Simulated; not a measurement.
# Predicting a coupling of 1 ML Co on Os(0001), fcc site, 3 substrate layers from a short series in in-plane strain

One exchange coupling of 1 ML Co on Os(0001), fcc site, 3 substrate layers was computed for several values of in-plane strain. Fit a simple law to all rows but one, and predict the row left out.

Calculated with an electronic-structure code; PBE; plane-wave spin-polarised DFT, collinear, PAW, exchange couplings from one run's states; PAW set soft_1.

### 1. Set-up

The cell holds 4 atoms: 3 Os and 1 Co. Its edges and angles: a = 2.734 Å, b = 2.734 Å, c = 20.407 Å, α = 90.0°, β = 90.0°, γ = 120.0°. pseudomorphic film on a typed substrate lattice, hard-sphere layer spacings, unrelaxed, 14 A of vacuum. Vacuum lies along c.

### 2. The reference run

input.yaml

```yaml
crystal:
  lattice:
    - [2.7341, 0.0, 0.0]
    - [-1.36705, 2.3678, 0.0]
    - [0.0, 0.0, 20.407087]
  atoms:
    - { symbol: Os, position: [0.0, 0.0, 0.343018] }
    - { symbol: Os, position: [0.666667, 0.333333, 0.448856] }
    - { symbol: Os, position: [0.0, 0.0, 0.554695] }
    - { symbol: Co, position: [0.333333, 0.666667, 0.656982], spin: 1.8 }
magnetization:
  spin_polarized: true
kpoints:
  mp_grid: { grid: [16, 16, 1] }
  band_path:
    path:
      - [0.0, 0.0, 0.0]
      - [0.5000000045, -6.0e-09, 0.0]
      - [0.3333333363, 0.3333333244, 0.0]
      - [0.0, 0.0, 0.0]
    npoints: 11
hamiltonian:
  xc: pbe
  pseudopotentials: { kind: paw, paw: { folder: soft_1 } }
scf:
  occupations: { method: fermi_dirac, width: 0.05 }
  lower_state_search: "off"
output:
  write_bands: true
  eigenstates:
    nscf_kmesh: { grid: [22, 22, 1] }
    top_band: c49
    exchange_couplings: { magnetic: [{ species: Co }] }
checkpoint:
  read: ground.run
```

Started as:

```sh
$ dft run input.yaml --threads 4 --pin off --max-ram 8192MiB --backend cpu --events-out ev --progress --plain --runs-dir out
```

Numbers of over 12 decimals in the logs are rounded to 6 here.

The program printed:

```text
[...]
k-point 0 ↑: bands = [... 29 lower, 4.6425, 4.6425, 5.4319, 5.4319, 6.3332, 6.3652, 6.3652, 7.3228, ... 4 higher]
  k-point 1 ↑: bands = [... 29 lower, 4.7098, 4.7454, 5.3075, 5.4357, 6.1662, 6.3080, 6.3207, 7.0765, ... 4 higher]
  k-point 2 ↑: bands = [... 29 lower, 4.7304, 4.9878, 5.0731, 5.5164, 5.6314, 6.2557, 6.2575, 7.1620, ... 4 higher]
  k-point 29 ↓: bands = [... 29 lower, 6.1240, 7.0028, 7.1788, 7.7241, 7.8079, 8.3488, 8.7112, 11.6210, ... 4 higher]
[key lines of the parts left out:]
SCF converged after 3 iterations
Magnetization: 1.8621 μB (33.4310 up, 31.5690 down)
Free energy (F): -39281.404008 eV
Fermi energy:    6.868574 eV
```

It took 4.2 min on 4 threads of Arm Neoverse V2, shared host; peak memory 2.3 GiB.

The state is ferromagnetic, the couplings are taken by the formula for constrained moments, and E = −Σ J_ij e_i·e_j over ordered pairs of unit vectors. The series follows the Co–Co pairs at 2.73 Å that are the strongest in this run. The other runs scale the plane of the sheet and the atoms with it by 1 + ε, without relaxing, and converge the same order anew.

### 3. The series

| strain ε (%) | J (meV) | mean-field temperature (K) | largest moment (μB) | cheapest rotation on the mesh | gap |
| --- | --- | --- | --- | --- | --- |
| -4 | 15.3 | 739 | 1.70 | not negative | none |
| -2 | 15.21 | 744 | 1.75 | not negative | none |
| -1 | 15.03 | 742 | 1.78 | not negative | none |
| 0 | 14.75 | 736 | 1.80 | not negative | none |
| +1 | ? | ? | ? | ? | ? |
| +2 | 13.92 | 709 | 1.84 | not negative | none |
| +4 | 12.83 | 662 | 1.88 | not negative | none |

The cheapest rotation is the lowest energy of a small turn of the moments; a negative one marks a state that is not the lowest by its couplings. Wanted: J at strain ε = +1 %.

### 4. The fit

J is a net of several terms, and no law is assured; as a first guess try a power of the distance, |J| ∝ d^(−n), a straight line of ln|J| against ln(1 + ε): ln|J| = a + b ln(1 + ε), with n = −b.

| x = ln(1 + ε) | y = ln\|J\| | x − x̄ | y − ȳ | fit |
| --- | --- | --- | --- | --- |
| -0.04082 | 2.728 | -0.0388 | 0.0552 | 2.760 |
| -0.02020 | 2.722 | -0.0182 | 0.0493 | 2.713 |
| -0.01005 | 2.710 | -0.00804 | 0.0373 | 2.691 |
| 0 | 2.691 | 0.00201 | 0.0185 | 2.668 |
| 0.01980 | 2.633 | 0.0218 | -0.0394 | 2.624 |
| 0.03922 | 2.552 | 0.0412 | -0.121 | 2.580 |

With x̄ = -0.002009 and ȳ = 2.673, least squares gives b = Σ(x − x̄)(y − ȳ)/Σ(x − x̄)² = -2.240 and a = ȳ − b x̄ = 2.668. At x = 0.009950 the line gives y = 2.646, so J = 14.1 meV.

### 5. What came out

- J predicted by the fit: 14.1 meV
- J of the withheld run: 14.4 meV
- mean-field temperature of the withheld run: 725 K
- largest moment of the withheld run: 1.82 μB
- its cheapest rotation and gap: not negative, none

What this shows: The fit predicts 14.1 meV, and the withheld run gave 14.4 meV: a miss of 2.0 %. The line holds the rows used within 4 % of J. The mean exponent is n = 2.2; between neighbouring rows it runs from 0.29 to 4.2. In 7 of the 7 runs the program gave no Tyablikov temperature (low dimensional).

Caveats: Computed site moments are counted inside spheres whose size follows the cell. Atoms were strained with the cell and not relaxed. Temperatures are mean-field values for classical spins, which lie above the model's own transition. Against total energies, these couplings put the other orders at 136 meV («antiferro q=(0,1/2,0) +−», self-consistent 115) a magnetic atom above «ferro +» (free energies at a smearing of 0.05 eV; pairs out to 9.5 Å, the last 1 Å of which moves the sums by up to 1.0e-4 meV; q in fractions of the reciprocal vectors of the smallest cell). The program's own search for lower states was off in the run that this rests on.

[Logs and program files are shortened in this print: banners, set-up blocks, solver, clock and traceback lines can be left out without a mark of their own.]

[Logs are printed without paths, hosts, clocks, repeated set-up lines and the standing remarks that a program may print on its own settings, such as how far it seeks lower states.]

[Hosts, paths, dates, database ids (printed as entryN), source tags and the programs' standing remarks are cut or masked in the printed files.]

[Where a cell is said to come from a database of computed structures, the database is the Materials Project.]
